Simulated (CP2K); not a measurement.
# Core excitations of vinylcyclopropane, part 2 of 2

Wanted: line positions and strengths at the C K edge of vinylcyclopropane.

CP2K 2026.2; core excitations of vinylcyclopropane by linear-response TDDFT with core-valence separation.

So far. Step 2 (Geometry): The optimisation converged. Bond lengths (Å): C1–C2 1.339, C2–C3 1.484, C3–C4 1.526, C3–C5 1.509, C4–C5 1.511, C–H 1.088 to 1.095.

## (4) GW2X correction, C K edge

Level of this step: core excitations by linear-response TDDFT with core-valence separation, all-electron GAPW, PBEh(45%), GW2X correction of the core level (CP2K).

Changed: GW2X switched on. The orbitals of the earlier run with this functional and basis are copied in, so most of the SCF is skipped.

run.inp

```
&GLOBAL
  PROJECT mol
  RUN_TYPE ENERGY
  PRINT_LEVEL LOW
  PREFERRED_DIAG_LIBRARY SCALAPACK
&END GLOBAL
&FORCE_EVAL
  &DFT
    BASIS_SET_FILE_NAME EMSL_BASIS_SETS
    POTENTIAL_FILE_NAME POTENTIAL
    AUTO_BASIS RI_XAS MEDIUM
    CHARGE 0
    &MGRID
      CUTOFF 300
      REL_CUTOFF 50
      NGRIDS 5
    &END MGRID
    &QS
      METHOD GAPW
    &END QS
    &POISSON
      PERIODIC NONE
      PSOLVER WAVELET
    &END POISSON
    &SCF
      SCF_GUESS RESTART
      EPS_SCF 1.0E-07
      MAX_SCF 60
    &END SCF
    &XC
      &XC_FUNCTIONAL
        &HYB_GGA_XC_PBEH
          _BETA 0.45
        &END HYB_GGA_XC_PBEH
      &END XC_FUNCTIONAL
      &HF
        FRACTION 0.45
        &MEMORY
          MAX_MEMORY 4800
        &END MEMORY
      &END HF
    &END XC
    &XAS_TDP
      &DONOR_STATES
        DEFINE_EXCITED BY_INDEX
        ATOM_LIST 1 2 3 4
        STATE_TYPES 1s 1s 1s 1s
        N_SEARCH 5
        LOCALIZE
      &END DONOR_STATES
      TAMM_DANCOFF T
      N_EXCITED 30
      GRID C 150 200
      &KERNEL
        RI_REGION 3
        &XC_FUNCTIONAL
          &HYB_GGA_XC_PBEH
            _BETA 0.45
          &END HYB_GGA_XC_PBEH
        &END XC_FUNCTIONAL
        &EXACT_EXCHANGE
          FRACTION 0.45
        &END EXACT_EXCHANGE
      &END KERNEL
      &GW2X
      &END GW2X
    &END XAS_TDP
    &LOCALIZE
    &END LOCALIZE
  &END DFT
  &SUBSYS
    &CELL
      ABC 13 13 13
      PERIODIC NONE
    &END CELL
    &TOPOLOGY
      &CENTER_COORDINATES
      &END CENTER_COORDINATES
    &END TOPOLOGY
    &COORD
      C     1.740676    0.957658    0.194380
      C     1.246994   -0.243458   -0.133597
      C    -0.153459   -0.554114   -0.512896
      C    -1.206522   -0.793696    0.565327
      C    -1.285744    0.424680   -0.324441
      H     1.126018    1.858578    0.185829
      H     2.784849    1.076950    0.481355
      H     1.922235   -1.104904   -0.122989
      H    -0.240798   -1.220186   -1.374509
      H    -0.893556   -0.644377    1.597425
      H    -1.921243   -1.601164    0.411591
      H    -1.059298    1.390689    0.121903
      H    -2.060152    0.453343   -1.089377
    &END COORD
    &KIND C
      BASIS_SET aug-cc-pVDZ
      POTENTIAL ALL
    &END KIND
    &KIND H
      BASIS_SET aug-cc-pVDZ
      POTENTIAL ALL
    &END KIND
  &END SUBSYS
&END FORCE_EVAL
```

The run is started by

```console
> OMP_NUM_THREADS=2 cp2k.psmp -i run.inp -o run.out
```

Numbers of over 12 decimals in the logs are rounded to 6 here.

Output:

```text
 [... SCF ...]
 Total energy:                                              -195.098513
 [...]
  # Start of calculations for donor state of type 1s for atom   2 of kind C
    The following localized MO(s) have been associated with the donor state(s)
    based on the overlap with the components of a minimal STO basis:
                                             Spin   MO index     overlap(sum)
                                                1          2          0.98392
    The next best overlap for spin 1 is 0.00000 for MO with index    1
    Mulliken population analysis retricted to the associated MO(s) yields:
                                                  Spin  MO index     charge
                                                     1         2      0.983
    - GW2X correction for donor MO with spin  1 and MO index    2:
                             iteration                convergence (eV)
                                     1                       11.227703
                                     2                        1.894278
                                     3                        0.022179
                                     4                        0.000003
      Final GW2X shift for this donor MO (eV):   5.959584
    Calculations done:
    First singlet XAS excitation energy (eV):                287.173396
    Ionization potentials for XPS (GW2X):                    292.023406
  # Start of calculations for donor state of type 1s for atom   3 of kind C
    The following localized MO(s) have been associated with the donor state(s)
    based on the overlap with the components of a minimal STO basis:
                                             Spin   MO index     overlap(sum)
                                                1          1          0.98685
    The next best overlap for spin 1 is 0.00000 for MO with index    1
    Mulliken population analysis retricted to the associated MO(s) yields:
                                                  Spin  MO index     charge
                                                     1         1      0.986
    - GW2X correction for donor MO with spin  1 and MO index    1:
                             iteration                convergence (eV)
[...]
Final GW2X shift for this donor MO (eV):   5.665450
    Calculations done:
    First singlet XAS excitation energy (eV):                289.533713
    Ionization potentials for XPS (GW2X):                    291.837763
  # Computing the RI 3-center Exchange integrals for batch    2(/   2) of 2 atoms of kind: C
  # Start of calculations for donor state of type 1s for atom   1 of kind C
    The following localized MO(s) have been associated with the donor state(s)
    based on the overlap with the components of a minimal STO basis:
                                             Spin   MO index     overlap(sum)
                                                1          5          0.98573
    The next best overlap for spin 1 is 0.00000 for MO with index    1
    Mulliken population analysis retricted to the associated MO(s) yields:
                                                  Spin  MO index     charge
                                                     1         5      0.985
    - GW2X correction for donor MO with spin  1 and MO index    5:
                             iteration                convergence (eV)
[...]
Final GW2X shift for this donor MO (eV):   6.100854
    Calculations done:
    First singlet XAS excitation energy (eV):                287.117529
    Ionization potentials for XPS (GW2X):                    291.746098
  # Start of calculations for donor state of type 1s for atom   4 of kind C
    The following localized MO(s) have been associated with the donor state(s)
    based on the overlap with the components of a minimal STO basis:
                                             Spin   MO index     overlap(sum)
                                                1          3          0.99174
    The next best overlap for spin 1 is 0.00000 for MO with index    1
    Mulliken population analysis retricted to the associated MO(s) yields:
                                                  Spin  MO index     charge
                                                     1         3      0.992
    - GW2X correction for donor MO with spin  1 and MO index    3:
                             iteration                convergence (eV)
[...]
3                        0.016698
                                     4                        0.000001
      Final GW2X shift for this donor MO (eV):   5.778598
    Calculations done:
    First singlet XAS excitation energy (eV):                289.678342
    Ionization potentials for XPS (GW2X):                    291.719912
  !===========================================================================!
  !     End of TDDFPT driven X-rays absorption spectroscopy calculations      !
  !===========================================================================!
 ENERGY| Total FORCE_EVAL ( QS ) energy [hartree]           -193.948302
```

The job ended after 36 s (2 threads of Arm Neoverse V2, shared host; peak memory 2 GiB).

The closing ENERGY line (-193.948 Ha) differs from the SCF total energy (-195.099 Ha); it is printed after the GW2X step and isn't used here.

Against PBEh(45%) in aug-cc-pVDZ, the leading lines move by +6.10 eV (C1, to 287.12), +5.96 eV (C2, to 287.17), +5.66 eV (C3, to 291.31) and +5.78 eV (C4, to 289.68).

| atom | GW2X shift (eV) | core ionisation energy (eV) | leading line (eV) | term value (eV) |
| --- | --- | --- | --- | --- |
| C1 | 6.10 | 291.75 | 287.12 | 4.63 |
| C2 | 5.96 | 292.02 | 287.17 | 4.85 |
| C3 | 5.67 | 291.84 | 291.31 | 0.53 |
| C4 | 5.78 | 291.72 | 289.68 | 2.04 |

## (5) Another functional, C K edge

Changed: functional from PBEh(45%) to PBE.

run.inp

```
&GLOBAL
  PROJECT mol
  RUN_TYPE ENERGY
  PRINT_LEVEL LOW
  PREFERRED_DIAG_LIBRARY SCALAPACK
&END GLOBAL
&FORCE_EVAL
  &DFT
    BASIS_SET_FILE_NAME EMSL_BASIS_SETS
    POTENTIAL_FILE_NAME POTENTIAL
    AUTO_BASIS RI_XAS MEDIUM
    CHARGE 0
    &MGRID
      CUTOFF 300
      REL_CUTOFF 50
      NGRIDS 5
    &END MGRID
    &QS
      METHOD GAPW
    &END QS
    &POISSON
      PERIODIC NONE
      PSOLVER WAVELET
    &END POISSON
    &SCF
      SCF_GUESS ATOMIC
      EPS_SCF 1.0E-07
      MAX_SCF 60
    &END SCF
    &XC
      &XC_FUNCTIONAL
        &PBE
        &END PBE
      &END XC_FUNCTIONAL
    &END XC
    &XAS_TDP
      &DONOR_STATES
        DEFINE_EXCITED BY_INDEX
        ATOM_LIST 1 2 3 4
        STATE_TYPES 1s 1s 1s 1s
        N_SEARCH 5
        LOCALIZE
      &END DONOR_STATES
      TAMM_DANCOFF T
      N_EXCITED 30
      GRID C 150 200
      &KERNEL
        RI_REGION 3
        &XC_FUNCTIONAL
          &PBE
          &END PBE
        &END XC_FUNCTIONAL
      &END KERNEL
    &END XAS_TDP
    &LOCALIZE
    &END LOCALIZE
  &END DFT
  &SUBSYS
    &CELL
      ABC 13 13 13
      PERIODIC NONE
    &END CELL
    &TOPOLOGY
      &CENTER_COORDINATES
      &END CENTER_COORDINATES
    &END TOPOLOGY
    &COORD
      C     1.740676    0.957658    0.194380
      C     1.246994   -0.243458   -0.133597
      C    -0.153459   -0.554114   -0.512896
      C    -1.206522   -0.793696    0.565327
      C    -1.285744    0.424680   -0.324441
      H     1.126018    1.858578    0.185829
      H     2.784849    1.076950    0.481355
      H     1.922235   -1.104904   -0.122989
      H    -0.240798   -1.220186   -1.374509
      H    -0.893556   -0.644377    1.597425
      H    -1.921243   -1.601164    0.411591
      H    -1.059298    1.390689    0.121903
      H    -2.060152    0.453343   -1.089377
    &END COORD
    &KIND C
      BASIS_SET aug-cc-pVDZ
      POTENTIAL ALL
    &END KIND
    &KIND H
      BASIS_SET aug-cc-pVDZ
      POTENTIAL ALL
    &END KIND
  &END SUBSYS
&END FORCE_EVAL
```

Output:

```text
 [... SCF ...]
 Total energy:                                              -195.036652
 [...]
  # Start of calculations for donor state of type 1s for atom   2 of kind C
    The following localized MO(s) have been associated with the donor state(s)
    based on the overlap with the components of a minimal STO basis:
                                             Spin   MO index     overlap(sum)
                                                1          2          0.97624
[...]
Mulliken population analysis retricted to the associated MO(s) yields:
                                                  Spin  MO index     charge
                                                     1         3      0.988
    Calculations done:
    First singlet XAS excitation energy (eV):                268.629548
  !===========================================================================!
  !     End of TDDFPT driven X-rays absorption spectroscopy calculations      !
  !===========================================================================!
 ENERGY| Total FORCE_EVAL ( QS ) energy [hartree]           -195.036652
```

Run time: 54 s. Hardware: 2 threads; peak memory 1.2 GiB.

Against PBEh(45%) in aug-cc-pVDZ, the leading lines move by -12.70 eV (C1, to 268.32), -12.49 eV (C2, to 268.72) and -15.27 eV (C4, to 268.63); the strength of C1's goes from 0.0491 to 0.0214. For C3 the rule picks another line of the list in the two runs, so no shift is given. The next line of C1 over the strength cut lies 0.32 eV higher, against 2.88.

## (6) Another basis, C K edge

Changed: basis from aug-cc-pVDZ to 6-311G**.

run.inp

```
&GLOBAL
  PROJECT mol
  RUN_TYPE ENERGY
  PRINT_LEVEL LOW
  PREFERRED_DIAG_LIBRARY SCALAPACK
&END GLOBAL
&FORCE_EVAL
  &DFT
    BASIS_SET_FILE_NAME EMSL_BASIS_SETS
    POTENTIAL_FILE_NAME POTENTIAL
    AUTO_BASIS RI_XAS MEDIUM
    CHARGE 0
    &MGRID
      CUTOFF 300
      REL_CUTOFF 50
      NGRIDS 5
    &END MGRID
    &QS
      METHOD GAPW
    &END QS
    &POISSON
      PERIODIC NONE
      PSOLVER WAVELET
    &END POISSON
    &SCF
      SCF_GUESS ATOMIC
      EPS_SCF 1.0E-07
      MAX_SCF 60
    &END SCF
    &XC
      &XC_FUNCTIONAL
        &HYB_GGA_XC_PBEH
          _BETA 0.45
        &END HYB_GGA_XC_PBEH
      &END XC_FUNCTIONAL
      &HF
        FRACTION 0.45
        &MEMORY
          MAX_MEMORY 4800
        &END MEMORY
      &END HF
    &END XC
    &XAS_TDP
      &DONOR_STATES
        DEFINE_EXCITED BY_INDEX
        ATOM_LIST 1 2 3 4
        STATE_TYPES 1s 1s 1s 1s
        N_SEARCH 5
        LOCALIZE
      &END DONOR_STATES
      TAMM_DANCOFF T
      N_EXCITED 30
      GRID C 150 200
      &KERNEL
        RI_REGION 3
        &XC_FUNCTIONAL
          &HYB_GGA_XC_PBEH
            _BETA 0.45
          &END HYB_GGA_XC_PBEH
        &END XC_FUNCTIONAL
        &EXACT_EXCHANGE
          FRACTION 0.45
        &END EXACT_EXCHANGE
      &END KERNEL
    &END XAS_TDP
    &LOCALIZE
    &END LOCALIZE
  &END DFT
  &SUBSYS
    &CELL
      ABC 13 13 13
      PERIODIC NONE
    &END CELL
    &TOPOLOGY
      &CENTER_COORDINATES
      &END CENTER_COORDINATES
    &END TOPOLOGY
    &COORD
      C     1.740676    0.957658    0.194380
      C     1.246994   -0.243458   -0.133597
      C    -0.153459   -0.554114   -0.512896
      C    -1.206522   -0.793696    0.565327
      C    -1.285744    0.424680   -0.324441
      H     1.126018    1.858578    0.185829
      H     2.784849    1.076950    0.481355
      H     1.922235   -1.104904   -0.122989
      H    -0.240798   -1.220186   -1.374509
      H    -0.893556   -0.644377    1.597425
      H    -1.921243   -1.601164    0.411591
      H    -1.059298    1.390689    0.121903
      H    -2.060152    0.453343   -1.089377
    &END COORD
    &KIND C
      BASIS_SET 6-311G**
      POTENTIAL ALL
    &END KIND
    &KIND H
      BASIS_SET 6-311G**
      POTENTIAL ALL
    &END KIND
  &END SUBSYS
&END FORCE_EVAL
```

Output:

```text
 [... SCF ...]
 Total energy:                                              -195.121555
 [...]
  # Start of calculations for donor state of type 1s for atom   2 of kind C
    The following localized MO(s) have been associated with the donor state(s)
    based on the overlap with the components of a minimal STO basis:
                                             Spin   MO index     overlap(sum)
                                                1          2          0.99942
[...]
Mulliken population analysis retricted to the associated MO(s) yields:
                                                  Spin  MO index     charge
                                                     1         3      1.000
    Calculations done:
    First singlet XAS excitation energy (eV):                283.781167
  !===========================================================================!
  !     End of TDDFPT driven X-rays absorption spectroscopy calculations      !
  !===========================================================================!
 ENERGY| Total FORCE_EVAL ( QS ) energy [hartree]           -195.121555
```

Run time: 44 s. Hardware: 2 threads; peak memory 1.4 GiB; 72 s of CPU time.

Against PBEh(45%) in aug-cc-pVDZ, the leading lines move by -0.33 eV (C1, to 280.69), -0.26 eV (C2, to 280.95) and -0.12 eV (C4, to 283.78); the strength of C1's goes from 0.0491 to 0.0512. For C3 the rule picks another line of the list in the two runs, so no shift is given. The next line of C1 over the strength cut lies 3.72 eV higher, against 2.88.

| atom | energy (eV) | states | strength, one atom |
| --- | --- | --- | --- |
| C1 (bonded to C and 2 H) | 280.69 | 1 | 0.0512 |
|  | 284.41 | 1 | 0.0124 |
|  | 284.66 | 1 | 0.0284 |
|  | 286.04 | 1 | 0.0045 |
| C2 (bonded to 2 C and H) | 280.95 | 1 | 0.0563 |
|  | 284.64 | 1 | 0.0224 |
|  | 286.24 | 1 | 0.0037 |
|  | 286.80 | 1 | 0.0086 |
| C3 (bonded to 3 C and H) | 283.75 | 1 | 0.0037 |
|  | 284.61 | 1 | 0.0209 |
|  | 285.58 | 1 | 0.0418 |
|  | 286.09 | 1 | 0.0067 |
| C4 (bonded to 2 C and 2 H) | 283.78 | 1 | 0.0276 |
|  | 284.50 | 1 | 0.0192 |
|  | 284.89 | 1 | 0.0212 |
|  | 285.65 | 1 | 0.0149 |

## (7) Scalar relativity, C K edge

Changed: relativity from none to ZORA.

run.inp

```
&GLOBAL
  PROJECT mol
  RUN_TYPE ENERGY
  PRINT_LEVEL LOW
  PREFERRED_DIAG_LIBRARY SCALAPACK
&END GLOBAL
&FORCE_EVAL
  &DFT
    BASIS_SET_FILE_NAME EMSL_BASIS_SETS
    POTENTIAL_FILE_NAME POTENTIAL
    AUTO_BASIS RI_XAS MEDIUM
    CHARGE 0
    &MGRID
      CUTOFF 300
      REL_CUTOFF 50
      NGRIDS 5
    &END MGRID
    &QS
      METHOD GAPW
    &END QS
    &POISSON
      PERIODIC NONE
      PSOLVER WAVELET
    &END POISSON
    &SCF
      SCF_GUESS ATOMIC
      EPS_SCF 1.0E-07
      MAX_SCF 60
    &END SCF
    &RELATIVISTIC
      METHOD ZORA
      ZORA_TYPE MP
      TRANSFORMATION ATOM
    &END RELATIVISTIC
    &XC
      &XC_FUNCTIONAL
        &HYB_GGA_XC_PBEH
          _BETA 0.45
        &END HYB_GGA_XC_PBEH
      &END XC_FUNCTIONAL
      &HF
        FRACTION 0.45
        &MEMORY
          MAX_MEMORY 4800
        &END MEMORY
      &END HF
    &END XC
    &XAS_TDP
      &DONOR_STATES
        DEFINE_EXCITED BY_INDEX
        ATOM_LIST 1 2 3 4
        STATE_TYPES 1s 1s 1s 1s
        N_SEARCH 5
        LOCALIZE
      &END DONOR_STATES
      TAMM_DANCOFF T
      N_EXCITED 30
      GRID C 150 200
      &KERNEL
        RI_REGION 3
        &XC_FUNCTIONAL
          &HYB_GGA_XC_PBEH
            _BETA 0.45
          &END HYB_GGA_XC_PBEH
        &END XC_FUNCTIONAL
        &EXACT_EXCHANGE
          FRACTION 0.45
        &END EXACT_EXCHANGE
      &END KERNEL
    &END XAS_TDP
    &LOCALIZE
    &END LOCALIZE
  &END DFT
  &SUBSYS
    &CELL
      ABC 13 13 13
      PERIODIC NONE
    &END CELL
    &TOPOLOGY
      &CENTER_COORDINATES
      &END CENTER_COORDINATES
    &END TOPOLOGY
    &COORD
      C     1.740676    0.957658    0.194380
      C     1.246994   -0.243458   -0.133597
      C    -0.153459   -0.554114   -0.512896
      C    -1.206522   -0.793696    0.565327
      C    -1.285744    0.424680   -0.324441
      H     1.126018    1.858578    0.185829
      H     2.784849    1.076950    0.481355
      H     1.922235   -1.104904   -0.122989
      H    -0.240798   -1.220186   -1.374509
      H    -0.893556   -0.644377    1.597425
      H    -1.921243   -1.601164    0.411591
      H    -1.059298    1.390689    0.121903
      H    -2.060152    0.453343   -1.089377
    &END COORD
    &KIND C
      BASIS_SET aug-cc-pVDZ
      POTENTIAL ALL
    &END KIND
    &KIND H
      BASIS_SET aug-cc-pVDZ
      POTENTIAL ALL
    &END KIND
  &END SUBSYS
&END FORCE_EVAL
```

Output:

```text
 [... SCF ...]
 Total energy:                                              -195.203270
 [...]
  # Start of calculations for donor state of type 1s for atom   2 of kind C
    The following localized MO(s) have been associated with the donor state(s)
    based on the overlap with the components of a minimal STO basis:
                                             Spin   MO index     overlap(sum)
                                                1          2          0.97270
[...]
Mulliken population analysis retricted to the associated MO(s) yields:
                                                  Spin  MO index     charge
                                                     1         3      0.986
    Calculations done:
    First singlet XAS excitation energy (eV):                284.191600
  !===========================================================================!
  !     End of TDDFPT driven X-rays absorption spectroscopy calculations      !
  !===========================================================================!
 ENERGY| Total FORCE_EVAL ( QS ) energy [hartree]           -195.203270
```

Elapsed: 75 s, on 2 threads; peak memory 1.9 GiB; 2.2 min of CPU time.

Against PBEh(45%) in aug-cc-pVDZ, the leading lines move by +0.28 eV (C1, to 281.30), +0.26 eV (C2, to 281.47), +0.27 eV (C3, to 285.92) and +0.29 eV (C4, to 284.19).

## (8) The C K edge level by level

| level | exact exchange (%) | C1 (eV) | C2 (eV) | C3 (eV) | C4 (eV) |
| --- | --- | --- | --- | --- | --- |
| PBE | 0 | 268.32 | 268.72 | 271.29 | 268.63 |
| PBEh(45%) | 45 | 281.02 | 281.21 | 285.65* | 283.90 |
| PBEh(45%) + GW2X | 45 | 287.12 | 287.17 | 291.31* | 289.68 |

Leading lines; a star marks one with a weaker line over the strength cut below it.

## (9) Summary of results

```json
{
 "C 1s ionisation energy, PBEh(45%) + GW2X": "C1 291.75, C2 292.02, C3 291.84 and C4 291.72 eV",
 "C K edge, leading lines, PBEh(45%) + GW2X": "C1 287.12 eV, C2 287.17 eV, C3 291.31 eV and C4 289.68 eV"
}
```

What this shows: ZORA raises the C K line by 0.28 eV in this basis. At the C K edge the leading line of C1 moves from 268.3 eV (PBE) to 281.0 eV (PBEh(45%)); with GW2X it lies at 287.1 eV (PBEh(45%)). At PBEh(45%) + GW2X the leading lines run from C1 (bonded to C and 2 H) to C3 (bonded to 3 C and H) over 4.19 eV. Lines are vertical, at one geometry, with no vibrational structure. GW2X ionisation energies and lines can be off by 1 to 2 eV either way, and a good line position may hide errors that cancel. Atoms with the same bonds but other surroundings in this conformer are left out. These values hold no scalar relativity, about 0.1 eV for C 1s. Rydberg lines, and the discretised continuum above threshold, depend on the basis and the box.

[Banner, clock and machine lines of the logs are left out without a mark of their own.]

[Logs are printed without paths, hosts, clocks, repeated set-up lines and the standing remarks that a program may print on its own settings, such as how far it seeks lower states.]

[Hosts, paths, dates, database ids (printed as entryN), source tags and the programs' standing remarks are cut or masked in the printed files.]
